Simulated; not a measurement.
# Quasiparticle gap of GaN (honeycomb monolayer), part 2 of 2

Wanted: the gap of GaN (honeycomb monolayer) with a many-body correction, and the time that it takes.

PBE, then G0W0 on it, plane waves, PAW. Known limits of the many-body steps: finite bands, screening cutoff and k mesh; no spin-orbit coupling in G0W0; d shells not analysed.

So far. Step 2 (Bands along the symmetry lines): Over mesh and path the gap is 2.186 eV, from k = (0.333, 0.333, 0.000) to k = Γ. The least direct gap found is 2.472 eV, at k = Γ. The program's warnings for this run: xc potential rough in thin density. Step 3 (One-shot GW): Over all 7 irreducible mesh points the G0W0 gap is 4.136 eV, from k = (0.333, 0.333, 0.000) to k = Γ. The PBE gap of this run on the mesh is 2.185 eV.

**4. Spin-orbit coupling in PBE**

This run has two-component orbitals with spin-orbit coupling.

This step: DFT, PBE with spin-orbit coupling, plane waves, PAW; PAW set soft_1.

Input file input.yaml:

```yaml
crystal:
  lattice:
    - [3.2065922944, 0.0, 0.0]
    - [-1.6032961472, 2.7769903865, 0.0]
    - [0.0, 0.0, 23.2]
  atoms:
    - { symbol: Ga, position: [0.3333333333, 0.6666666667, 0.5] }
    - { symbol: "N", position: [0.6666666667, 0.3333333333, 0.5] }
  periodic: [true, true, false]
kpoints:
  mp_grid: { grid: [9, 9, 1] }
  band_path:
    path: [[0.0, 0.0, 0.0], [0.5, 0.0, 0.0], [0.3333333333, 0.3333333333, 0.0]]
    npoints: 1
hamiltonian:
  xc: pbe
  pseudopotentials: { kind: paw_fr, paw: { folder: soft_1 } }
scf:
  occupations: { method: fixed }
  n_extra_bands: 8
magnetization:
  noncollinear: true
  spin_orbit: true
output:
  eigenvalues: true
```

Command:

```
> dft run input.yaml --threads 4 --pin off --max-ram 17510MiB --backend cpu --events-out ev --progress --plain --runs-dir out
```

Numbers of over 12 decimals in the logs are rounded to 6 here.

The program printed:

```text
[...]
non-collinear run that drives no moment, with spin-orbit: no starting moment large enough to seed its density (crystal.atoms[].spin), no starting occupations that ask for one, no magnetisation constraint and no magnetic field, so the semilocal B_xc is pinned to zero
Crystal: 2 atoms, lattice volume = 206.588 Å³
Basis set: ecut = 420 eV, 4085 PW (Γ)
Bands: 26, of which v1, the nominal top of the filled ones, is band 18 counted from 1 (17 counted from 0)
Symmetry: 12 space group operations + 12 with time reversal
[...]
k-points: 12 of 81 (time reversal used)
Projection manifold: j_resolved (fully-relativistic pseudo-atomic orbitals)
[...]
SCF iter   1: F=—  HF=-4170.114823 eV  |F-HF|=—  |Δ(HF+E_count)|=         —  Δρ=6.18e-2  dr2=1.02e1  dr2_m=0.00e0 (ungated)  ethr=3.10e-3  |M|=0.00e0 ∫|m|=0.00e0 μB  |m|>n=0.0e0 m-floor=0.0e0 τ_xc=0.0e0  β_m=0.30  ⟨swp⟩=6.2  Hψ=1643  notcnv=0  defer=48
[...]
SCF iter   8: F=-4167.291901 eV  HF=-4167.291901 eV  |F-HF|=3.11e-8  |Δ(HF+E_count)|=   8.42e-8  Δρ=3.85e-6  dr2=3.73e-8  dr2_m=0.00e0 (ungated)  ethr=5.56e-10  |M|=0.00e0 ∫|m|=0.00e0 μB  |m|>n=0.0e0 m-floor=0.0e0 τ_xc=0.0e0  ⟨swp⟩=25.4  Hψ=2961  notcnv=0
SCF 1 converged in 8 iterations: F = -4167.291901 eV  dr2 = 3.73e-8
[...]
SCF converged after 8 iterations
Magnetization: |M| = 0.0000 μB,  M = (+0.0000, +0.0000, +0.0000) μB
Absolute magnetization: 0.0000 μB (∫|m|)
  site 0: m = (+0.0000, +0.0000, +0.0000) μB, |m| = 0.0000 μB  (R = 0.76 Å)
  site 1: m = (+0.0000, +0.0000, +0.0000) μB, |m| = 0.0000 μB  (R = 0.76 Å)
Free energy (F): -4167.291901 eV
[...]
Internal energy: -4167.291901 eV  (E = F + TS)
E sigma→0 (E₀):  -4167.291901 eV
Fermi energy:    -5.288481 eV
[...]
--- Band table (eV; the first three rows and the last of 12) ---
  k-point 0: bands = [... 14 lower, -5.5841, -5.5841, -5.5723, -5.5723, -3.1054, -3.1054, -0.5216 (-0.5253°), -0.5216 (-0.5253°), ... 4 higher]
  k-point 1: bands = [... 14 lower, -6.5837, -6.5837, -5.8240, -5.8240, -2.3938, -2.3938, -0.3555 (-0.3580°), -0.3555 (-0.3580°), ... 4 higher]
  k-point 2: bands = [... 14 lower, -7.1364, -7.1364, -6.3935, -6.3935, -1.3502, -1.3502, 0.0023 (0.0019°), 0.0023 (0.0019°), ... 4 higher]
  k-point 11: bands = [... 14 lower, -9.5803, -9.5172, -5.2956, -5.2885, -0.2103, -0.2092, 2.1256, 2.1340, ... 4 higher]
  ° read free of the cell's end (the report's vacuum.weakly_bound_levels)
```

Wall time 7.4 s (4 threads of Arm Neoverse V1, shared host); peak memory 0.8 GiB.

Numbers from this step:

- gap: 2.183 eV
- valence top at: K
- conduction bottom at: Γ
- least direct gap: 2.467 eV
- cell height: 23.2 Å
- thickness between outer atoms: 0 Å
- ionisation potential (top face): 5.288 eV
- electron affinity (top face): 3.105 eV

Over mesh and listed points the gap is 2.183 eV, from k = (0.333, 0.333, 0.000) to k = Γ. The least direct gap found is 2.467 eV, at k = Γ. PBE+SOC against PBE: 2.183 − 2.186 = −0.003 eV, with the same mesh, set of files (read in its fully relativistic form for the spin-orbit run) and cutoff, and both edges at the same k points. The spin-orbit run sees mesh and listed points alone, so its gap is an upper bound: the coupling can move an edge off these points, the more so as this crystal has no centre of inversion, and the change over the zone, its sign included where it is small, is not known.

**5. The runs together**

Each gap is the least one over the points named; times are wall times on shared hosts, not benchmarks. A G0W0 time includes the run's own self-consistent start. Runs with listed points see these and the mesh alone, so an edge that moves elsewhere is missed. Rows marked * are further runs, not shown as steps, whose inputs differ from the G0W0 step on the same start in the columns given; solver thresholds can differ too.

```
    level   mesh       files, cutoff  bands summed, screening                         points  gap (eV)            valence top  conduction bottom  least direct gap (eV)   time
      PBE  9×9×1  soft_1 PAW, 420 eV                        -                  mesh and path     2.186  (0.333, 0.333, 0.000)                  Γ                  2.472  2.2 s
  PBE+SOC  9×9×1  soft_1 PAW, 420 eV                        -         mesh and listed points     2.183  (0.333, 0.333, 0.000)                  Γ                  2.467  7.4 s
G0W0@PBE*  6×6×1  soft_1 PAW, 420 eV               132, 41 eV  all 7 irreducible mesh points     4.005  (0.333, 0.333, 0.000)                  Γ                  4.238   15 s
 G0W0@PBE  6×6×1  soft_1 PAW, 420 eV               313, 75 eV  all 7 irreducible mesh points     4.136  (0.333, 0.333, 0.000)                  Γ                  4.419   73 s
```

**6. Outcome**

```
PBE gap over mesh and path                      : 2.186 eV, from k = (0.333, 0.333, 0.000) to k = Γ
G0W0@PBE gap over all 7 irreducible mesh points : 4.136 eV, from k = (0.333, 0.333, 0.000) to k = Γ
PBE+SOC gap over mesh and listed points         : 2.183 eV
GW settings                                     : 6×6×1 mesh, 304 empty bands, screening to 75 eV, PAW set soft_1 files
known limits                                    : finite bands, screening cutoff and k mesh; no spin-orbit coupling in G0W0; d shells not analysed
```

**Reading.** Over all 7 irreducible mesh points the G0W0 gap is 4.136 eV, from k = (0.333, 0.333, 0.000) to k = Γ. The PBE gap of this run on the mesh is 2.185 eV. The two states that bound the G0W0 gap lie that far apart at the start, so the correction of the gap is 4.136 − 2.185 = +1.951 eV. The valence state moves by −6.197 − (−5.287) = −0.910 eV and the conduction state by −2.061 − (−3.102) = +1.041 eV, on the run's own scale; with 132 bands the edge states move by −0.727 and +1.093 eV, so the split between the edges depends on the bands and cutoff. Both edges that PBE shows over mesh and path lie at k points where levels were corrected. Levels at other points were not corrected, so a lower G0W0 gap elsewhere in the zone is not ruled out. From 132 bands and 41 eV to 313 bands and 75 eV the gap moves by 4.136 − 4.005 = +0.131 eV; bands and screening cutoff rise together, so their parts are not told apart. Two runs can't test a law of convergence, so the limit is not known. PBE+SOC against PBE: 2.183 − 2.186 = −0.003 eV, with the same mesh, set of files (read in its fully relativistic form for the spin-orbit run) and cutoff, and both edges at the same k points. The spin-orbit run sees mesh and listed points alone, so its gap is an upper bound: the coupling can move an edge off these points, the more so as this crystal has no centre of inversion, and the change over the zone, its sign included where it is small, is not known. What spin-orbit coupling does to the G0W0 levels was not computed, so no sum with the G0W0 gap is formed. For the G0W0 step: the program marks 1 of the 28 corrected levels as in doubt (energies apart), neither edge state among them. The G0W0 runs are scalar-relativistic. One-shot GW is known to converge slowly in bands for compounds with shallow d shells. The cell holds Ga; the filling of the d shell and its place against the gap were not analysed here. No pair of G0W0 runs that differ in the mesh alone is shown (6×6×1 is a supercell whose nearest images lie 19 Å apart), so the error from the mesh is not known here. G0W0 is shown with one set of atomic data (soft_1 PAW), so the error from the files is not known here.

[Paths, hosts, dates, memory and timing lines, banners, echoed tables and standing remarks are left out of the program output.]

[Logs are printed without paths, hosts, clocks, repeated set-up lines and the standing remarks that a program may print on its own settings, such as how far it seeks lower states.]

[Runs of the session that timed out or met a known fault of the program may be left out.]

[Cells called generated may have been cut or substituted from an entry of the Crystallography Open Database or the Materials Project.]

[Hosts, paths, dates, database ids (printed as entryN), source tags and the programs' standing remarks are cut or masked in the printed files.]
